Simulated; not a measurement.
**Electron–phonon scattering in LuAs (Fm-3m)**

Wanted: the electron–phonon coupling λ, α²F(ω) and the phonon-limited resistivity of LuAs (Fm-3m), on meshes from cheap to dear.

Method: DFT PBEsol, scalar-relativistic, plane waves, PAW.

## 1. The starting structure

It takes space group Fm-3m (No. 225, cubic). The conventional cell has a = 5.676 Å, b = 5.676 Å, c = 5.676 Å, α = 90.00°, β = 90.00°, γ = 90.00°. Nearest to Lu lie 6 As at 2.84 Å. Nearest to As lie 6 Lu at 2.84 Å. Farther neighbours are not listed.

## 2. A first look on a coarse mesh

One cheap point first: pressure, gap and cost.

The input, input.yaml:

```yaml
crystal:
  lattice:
    - [0.0, 2.838190747, 2.838190747]
    - [2.838190747, 0.0, 2.838190747]
    - [2.838190747, 2.838190747, 0.0]
  atoms:
    - { symbol: Lu, position: [0.5, 0.5, 0.5] }
    - { symbol: As, position: [0.0, 0.0, 0.0] }
kpoints:
  mp_grid: { grid: [6, 6, 6] }
hamiltonian:
  xc: pbesol
scf:
  occupations: { method: gaussian, width: 0.1 }
output:
  forces: true
  stress: true
  eigenvalues: true
```

Started as:

```console
dft run input.yaml --threads 4 --pin off --max-ram 10240MiB --backend cpu --events-out ev --progress --plain --runs-dir out
```

Numbers of over 12 decimals in the logs are rounded to 6 here.

The program printed:

```text
[the first part of the log is left out]
E sigma→0 (E₀):  -19427.418582 eV
Entropy (-TS):   -0.002336 eV (-1.168 meV/atom)
Fermi energy:    13.126537 eV
--- Per-component energies (eV) ---
  E_band       = -185.765841
  E_kinetic    = 523.879638
  E_local      = -8218.962696  (includes V_loc(G=0)·N_el)
  E_nonlocal   = -87.038723
  E_hartree    = 3677.028845
  E_xc         = -296.650662
  E_vxc        = -338.735416  (∫ρ·V_xc dr)
  E_paw        = -9048.129034  (= ΣΔE_a)
  E_vpaw       = 581.032983  (= ΣTr[D̂ρ^β])
  E_aug_tail   = 0.000034  (compensation charges beyond the density's cutoff)
  E_ewald      = -5979.703412
  E_core_change = 2.158596  (= ΣΔE_core)
  E_smearing   = -0.002336  (= −TS)
  E_closure    = 0.000000  (closes the sum)
  Σ components = -19427.419750   (vs F -19427.419750, Δ=0.00e0)
--- Forces (eV/Å), atoms counted from 1 ---
  atom   1  Lu     0.00000000    -0.00000000     0.00000000
  atom   2  As    -0.00000000     0.00000000    -0.00000000
  max |Σ_I F_I| component: 1.83e-28 eV/Å
--- Stress (GPa, compression-positive) ---
       -2.662028      -0.000000      -0.000000
       -0.000000      -2.662028      -0.000000
        0.000000      -0.000000      -2.662028
  P = ⅓ Tr σ = -2.6620 GPa (-26.620 kbar)
--- Band table (eV; the first three rows and the last of 16) ---
  k-point 0: bands = ["-42.6703", "-21.1929", "-21.1929", "-21.1766", "-21.1766", "-21.1766", "-13.3197", "-13.3197", "-13.3197", "1.7763", "8.5006", "8.5006", "8.5006", "8.5349", "8.5816", "8.5816", "8.5816", "14.0137", "14.0137", "14.0137", "14.8473", "14.8473", "14.8473", "15.7623"]
  k-point 1: bands = ["-42.6694", "-21.1934", "-21.1934", "-21.1765", "-21.1763", "-21.1763", "-13.3549", "-13.3216", "-13.3216", "2.1152", "8.4903", "8.5144", "8.5144", "8.5400", "8.5734", "8.5734", "8.5819", "11.7798", "12.7815", "12.7815", "15.2829", "15.3856", "15.3856", "17.4219"]
  k-point 2: bands = ["-42.6675", "-21.1944", "-21.1944", "-21.1764", "-21.1758", "-21.1758", "-13.4240", "-13.3253", "-13.3253", "2.9447", "8.4578", "8.5462", "8.5462", "8.5505", "8.5602", "8.5602", "8.5827", "9.4534", "11.6571", "11.6571", "15.8435", "16.5423", "16.5423", "19.4790"]
  k-point 15: bands = ["-42.6655", "-21.1934", "-21.1922", "-21.1766", "-21.1753", "-21.1747", "-13.4177", "-13.3835", "-13.3662", "3.3032", "8.5193", "8.5320", "8.5504", "8.5621", "8.5637", "8.5674", "8.5766", "10.2725", "11.0076", "11.0583", "15.0479", "16.6320", "17.5309", "18.4228"]
```

Elapsed: 1.1 s, on 4 threads of Arm Neoverse V1, shared host; peak memory 0.29 GiB; 2 s of CPU time.

Numbers from this step:

```
pressure          : -2.662 GPa
volume per atom   : 22.86 Å³
metallic on mesh  : yes
gap on the k-mesh : 0 eV
```

The start is at -2.7 GPa on this mesh and has no gap.

## 3. Relaxing cell and atoms

Lattice constant and positions set the bands and the force constants, so the cell is relaxed first.

input.yaml, the sections that differ from step 2:

```yaml
kpoints:
  mp_grid: { grid: [10, 10, 10] }
output:
  forces: true
  stress: true
  eigenvalues: true
  write_density: true
  write_potential: true
  elf: true
  volumetric_format: npy
relax:
  adjacent_minimum: "off"
  f_tol: 0.005
  max_steps: 80
  cell: { stress_tol: 0.05 }
# crystal, hamiltonian, scf: as in step 2
```

The program printed:

```text
[...]
Crystal: 2 atoms, lattice volume = 45.725 Å³
Basis set: ecut = 420 eV, 893 PW (Γ), exchange–correlation on 54×54×54 points (8 copies of the dense FFT grid, shifted against one another)
Bands: 24, of which v1, the nominal top of the filled ones, is band 20 counted from 1 (19 counted from 0)
Symmetry: 48 space group operations
[...]
k-points: 47 of 1000
[...]
SCF iter   1: F=—  HF=-19427.430679 eV  |F-HF|=—  |Δ(HF+E_count)|=         —  Δρ=1.72e-3  dr2=1.54e-3  ethr=1.77e-3  ⟨swp⟩=5.2  Hψ=5393  notcnv=0
[...]
SCF iter   7: F=-19427.427959 eV  HF=-19427.427959 eV  |F-HF|=1.31e-8  |Δ(HF+E_count)|=   3.33e-8  Δρ=4.77e-6  dr2=1.40e-8  ethr=1.17e-10  ⟨swp⟩=9.9  Hψ=9072  notcnv=0
SCF 1 converged in 7 iterations: F = -19427.427959 eV  dr2 = 1.40e-8
  Residual-converged pass: ⟨swp⟩=1.0  Hψ=1316  notcnv=0  max |occ|·‖R‖ = 7.1e-9 eV (tolerance 1.0e-8 eV)  dr2=1.40e-8  dr2_onsite=1.46e-8  max |Δocc| = 5.4e-12
[...]
relax step   1: F+E_penalty+E_count = -19427.42795946 eV  Δ(F+E_penalty+E_count) = +0.000e0 eV  max|allowed force component| = 6.245e-29 eV/Å  Δτ_max = 0.0000 Å  P = -2.821 GPa  Ω = 45.725 Å³  (7 SCF iters, dr2 threshold 1.00e-7 eV, accepted)
Crystal: 2 atoms, lattice volume = 42.421 Å³
Basis set: ecut = 420 eV, 869 PW (Γ), exchange–correlation on 54×54×54 points (8 copies of the dense FFT grid, shifted against one another)
[...]
iter 1 solved again at ethr=3.78e-5 eV; its pass at ethr=3.10e-3 eV (dr2=1.51e-2 eV) is discarded
[...]
SCF iter   6: F=-19427.424536 eV  HF=-19427.424536 eV  |F-HF|=5.62e-8  |Δ(HF+E_count)|=   2.15e-7  Δρ=2.41e-5  dr2=1.33e-7  ethr=5.00e-10  ⟨swp⟩=12.1  Hψ=12438  notcnv=0
SCF 2 converged in 6 iterations: F = -19427.424536 eV  dr2 = 1.33e-7
relax step   2: F+E_penalty+E_count = -19427.42453648 eV  Δ(F+E_penalty+E_count) = +3.423e-3 eV  max|allowed force component| = 4.046e-29 eV/Å  Δτ_max = 0.0000 Å  P = +3.639 GPa  Ω = 42.421 Å³  energy of the carried Pulay correction = +8.523e-4 eV  (6 SCF iters, dr2 threshold 2.00e-7 eV, rejected (line search))
Crystal: 2 atoms, lattice volume = 44.221 Å³
[...]
SCF iter  11: F=-19427.442774 eV  HF=-19427.442774 eV  |F-HF|=7.28e-12  |Δ(HF+E_count)|=  1.46e-11  Δρ=4.07e-8  dr2=5.48e-13  ethr=1.00e-12  ⟨swp⟩=7.4  Hψ=6755  notcnv=0
SCF 3 converged in 11 iterations: F = -19427.442774 eV  dr2 = 5.48e-13
relax step   3: F+E_penalty+E_count = -19427.44277371 eV  Δ(F+E_penalty+E_count) = -1.481e-2 eV  max|allowed force component| = 4.280e-29 eV/Å  Δτ_max = 0.0000 Å  P = -0.179 GPa  Ω = 44.221 Å³  energy of the carried Pulay correction = +3.802e-4 eV  (11 SCF iters, accepted)
[...]
relax step   4: F+E_penalty+E_count = -19427.44284909 eV  Δ(F+E_penalty+E_count) = -7.538e-5 eV  max|allowed force component| = 2.209e-29 eV/Å  Δτ_max = 0.0000 Å  P = -0.004 GPa  Ω = 44.130 Å³  energy of the carried Pulay correction = +4.036e-4 eV  (5 SCF iters, dr2 threshold 8.00e-8 eV, accepted)
[...]
SCF iter   8: F=-19427.442471 eV  HF=-19427.442471 eV  |F-HF|=3.64e-12  |Δ(HF+E_count)|=  3.64e-12  Δρ=5.13e-8  dr2=9.66e-13  ethr=1.00e-12  ⟨swp⟩=8.1  Hψ=7604  notcnv=0
SCF 5 converged in 8 iterations: F = -19427.442471 eV  dr2 = 9.66e-13
relax step   5: F+E_penalty+E_count = -19427.44247144 eV  Δ(F+E_penalty+E_count) = +3.776e-4 eV  max|allowed force component| = 4.358e-29 eV/Å  Δτ_max = 0.0000 Å  P = -0.009 GPa  Ω = 44.130 Å³  stress off target by 9.34e-3 GPa  SCF on the basis re-selected at this cell (its energy is not comparable with the rows above)  (8 SCF iters)
basis re-selected at this cell: Δ(F+E_penalty+E_count) = +3.776e-4 eV, ΔP = -0.005 GPa vs the last step (what re-selecting the basis moved, of the pressure what is left beyond the Pulay correction that the steps carried, after the strain that the cell walked since its last selection, with what the two solves' SCF thresholds leave and, on support functions, any second-order correction that the steps lacked; it is no m [...]
SCF converged after 8 iterations
Free energy (F): -19427.442471 eV
[...]
Internal energy: -19427.440008 eV  (E = F + TS)
E sigma→0 (E₀):  -19427.441240 eV
Entropy (-TS):   -0.002463 eV (-1.232 meV/atom)
Fermi energy:    13.964829 eV
[...]
--- Stress (GPa, compression-positive) ---
       -0.009342      -0.000000      -0.000000
       -0.000000      -0.009342      -0.000000
       -0.000000      -0.000000      -0.009342
  P = ⅓ Tr σ = -0.0093 GPa (-0.093 kbar)
--- Band table (eV; the first three rows and the last of 47) ---
  k-point 0: bands = [... 16 lower, 9.2709, 14.6446, 14.6446, 14.6446, 15.4058, 15.4058, 15.4058, 16.3730]
  k-point 1: bands = [... 16 lower, 9.2711, 13.4453, 13.9578, 13.9578, 15.6665, 15.6665, 15.7753, 17.1665]
  k-point 2: bands = [... 16 lower, 9.2715, 11.8196, 13.0530, 13.0530, 15.9726, 16.1630, 16.1630, 18.6414]
  k-point 46: bands = [... 16 lower, 9.2677, 10.8871, 11.3040, 11.3552, 16.1914, 17.3809, 17.7797, 19.1654]
--- Relaxed structure (4 steps of the walk, 3 accepted, 1 SCFs on fresh bases) ---
  F+E_penalty+E_count = -19427.44247144 eV   max|allowed force component| = 4.358e-29 eV/Å   (the final SCF, on the basis selected at the relaxed cell)
  cell:  # Å, volume = 44.1301 Å³
    - [0, 2.804799, 2.804799]
    - [2.804799, 0, 2.804799]
    - [2.804799, 2.804799, 0]
  atoms:
    - { symbol: Lu, position: [0.5, 0.5, 0.5] }
    - { symbol: As, position: [0, 0, 0] }
```

Run time: 6.2 s. Hardware: 4 threads; peak memory 0.34 GiB; 22 s of CPU time.

Step by step:

```
step  energy less that of the first step (eV)  largest force component (eV/Å)  pressure (GPa)  volume (Å³)
   1                                   0.0000                          0.0000           -2.82        45.73
   2                                   0.0034                          0.0000            3.64        42.42
   3                                  -0.0148                          0.0000           -0.18        44.22
   4                                  -0.0149                          0.0000            0.00        44.13
  5*                                  -0.0145                          0.0000           -0.01        44.13
```

Relaxation steps marked * repeat the geometry before them on a plane-wave basis chosen anew for their cell, so energy and pressure can jump there. Relaxation step 2 was tried and not accepted.

Forces are held to the 48 operations that the run works with; a distortion that breaks them can't arise in this run.

```
conventional cell, symmetrised  before  after  change
                         a (Å)   5.676  5.610  -1.2 %
                         b (Å)   5.676  5.610  -1.2 %
                         c (Å)   5.676  5.610  -1.2 %
              volume (Å³/atom)   22.86  22.07  -3.5 %
```

The relaxed structure:

```
Lu As
1.0
     0.00000    2.80480    2.80480
     2.80480    0.00000    2.80480
     2.80480    2.80480    0.00000
Lu As
1 1
Direct
  0.50000 0.50000 0.50000
  0.00000 0.00000 0.00000
```

This step gave:

| Quantity | Value |
| --- | --- |
| pressure | -0.009342 GPa |
| volume per atom | 22.07 Å³ |

Valence density in the ac plane of the conventional cell at fractional y = 0.000, with atoms of Lu and As within 0.2 Å of it. It is the smooth field of the valence electrons, not physical close to the nuclei.

Ten steps, logarithmic in the rise over the least value, from '0' (0 e/Å³) to '9' (38 e/Å³), each cell a mean:
```
8621025897310147
4310013564100124
1100001221000011
0000000000000000
1000000110000001
4210001222100013
7620013664200147
9741014896210269
9731014786210258
6410012443100135
2100001111000012
0000000000000000
1000000110000001
2210001342100012
6420014776200136
9621026997410148
```
Columns run along a (5.6 Å), rows up along c (5.6 Å), edges of the conventional cell, whose origin can differ from the input's. Atoms in or near the plane, at fractional coordinates: Lu at (0.50, 0.00), Lu at (0.00, 0.50), As at (0.00, 0.00), As at (0.50, 0.50).

Electrostatic potential energy in the ac plane of the conventional cell at fractional y = 0.000, with atoms of Lu and As within 0.2 Å of it. With pseudopotentials it is smooth inside the atoms' cores, unlike the true potential.

Ten even steps from '_' (-69 eV) to '@' (26 eV), each cell a mean:
```
@@%%##%%%%**--____..++##%%####@@
######%%%%##++--::==**%%%%%%####
####%%%%%%%%##****##%%%%%%%%%%##
%%%%%%%%%%%%%%%%%%%%%%%%%%%%%%%%
##%%%%%%%%%%%%%%%%%%%%%%%%%%%%##
++**##%%%%%%########%%%%%%%%**++
..--**%%%%####%%%%####%%%%##==..
__..++##%%####@@@@%%##%%%%**::__
__..++##%%####@@@@%%##%%%%**--__
::==**%%%%%%##########%%%%##++--
**##%%%%%%%%%%######%%%%%%%%##**
%%%%%%%%%%%%%%%%%%%%%%%%%%%%%%%%
%%%%%%%%%%%%%%####%%%%%%%%%%%%%%
####%%%%%%%%**++++**##%%%%%%####
%%####%%%%##==....--**%%%%####%%
@@%%##%%%%**::____..++##%%####@@
```
Columns run along a (5.6 Å; values clipped at the 3rd and 97th percentile), rows up along c (5.6 Å), edges of the conventional cell, whose origin can differ from the input's. Atoms in or near the plane, at fractional coordinates: Lu at (0.50, 0.00), Lu at (0.00, 0.50), As at (0.00, 0.00), As at (0.50, 0.50).

ELF in the ac plane of the conventional cell at fractional y = 0.000, with atoms of Lu and As within 0.2 Å of it. It is the smooth field of the valence electrons, not physical close to the nuclei.

Values, 16 rows by 16 columns, each cell a mean:
```
0.21 0.41 0.65 0.62 0.28 0.35 0.75 0.85 0.85 0.84 0.56 0.22 0.47 0.68 0.54 0.27
0.51 0.61 0.69 0.60 0.25 0.19 0.51 0.75 0.79 0.66 0.31 0.15 0.45 0.68 0.65 0.54
0.68 0.68 0.66 0.50 0.21 0.10 0.19 0.35 0.40 0.26 0.11 0.13 0.37 0.61 0.68 0.68
0.48 0.47 0.41 0.30 0.21 0.21 0.25 0.28 0.29 0.26 0.23 0.21 0.26 0.37 0.45 0.47
0.24 0.19 0.13 0.15 0.30 0.50 0.60 0.62 0.63 0.62 0.57 0.41 0.21 0.13 0.15 0.22
0.61 0.45 0.19 0.13 0.41 0.66 0.69 0.65 0.64 0.67 0.68 0.57 0.23 0.11 0.31 0.56
0.85 0.77 0.45 0.19 0.47 0.68 0.61 0.41 0.35 0.51 0.67 0.62 0.26 0.26 0.66 0.84
0.83 0.85 0.61 0.24 0.48 0.68 0.51 0.21 0.21 0.35 0.64 0.63 0.29 0.40 0.79 0.85
0.85 0.84 0.56 0.22 0.47 0.68 0.54 0.27 0.21 0.41 0.65 0.62 0.28 0.35 0.75 0.85
0.79 0.66 0.31 0.15 0.45 0.68 0.65 0.54 0.51 0.61 0.69 0.60 0.25 0.19 0.51 0.75
0.40 0.26 0.11 0.13 0.37 0.61 0.68 0.68 0.68 0.68 0.66 0.50 0.21 0.10 0.19 0.35
0.29 0.26 0.23 0.21 0.26 0.37 0.45 0.47 0.48 0.47 0.41 0.30 0.21 0.21 0.25 0.28
0.63 0.62 0.57 0.41 0.21 0.13 0.15 0.22 0.24 0.19 0.13 0.15 0.30 0.50 0.60 0.62
0.64 0.67 0.68 0.57 0.23 0.11 0.31 0.56 0.61 0.45 0.19 0.13 0.41 0.66 0.69 0.65
0.35 0.51 0.67 0.62 0.26 0.26 0.66 0.84 0.85 0.77 0.45 0.19 0.47 0.68 0.61 0.41
0.21 0.35 0.64 0.63 0.29 0.40 0.79 0.85 0.83 0.85 0.61 0.24 0.48 0.68 0.51 0.21
```
Columns run along a (5.6 Å), rows up along c (5.6 Å), edges of the conventional cell, whose origin can differ from the input's. Atoms in or near the plane, at fractional coordinates: Lu at (0.50, 0.00), Lu at (0.00, 0.50), As at (0.00, 0.00), As at (0.50, 0.50).

The largest force is now zero by symmetry and the largest stress component 0.0093 GPa, small enough for phonons.

(Part 1 of 4 ends here.)

[Logs are printed without paths, hosts, clocks, repeated set-up lines and the standing remarks that a program may print on its own settings, such as how far it seeks lower states.]

[Hosts, paths, dates, database ids (printed as entryN), source tags and the programs' standing remarks are cut or masked in the printed files.]
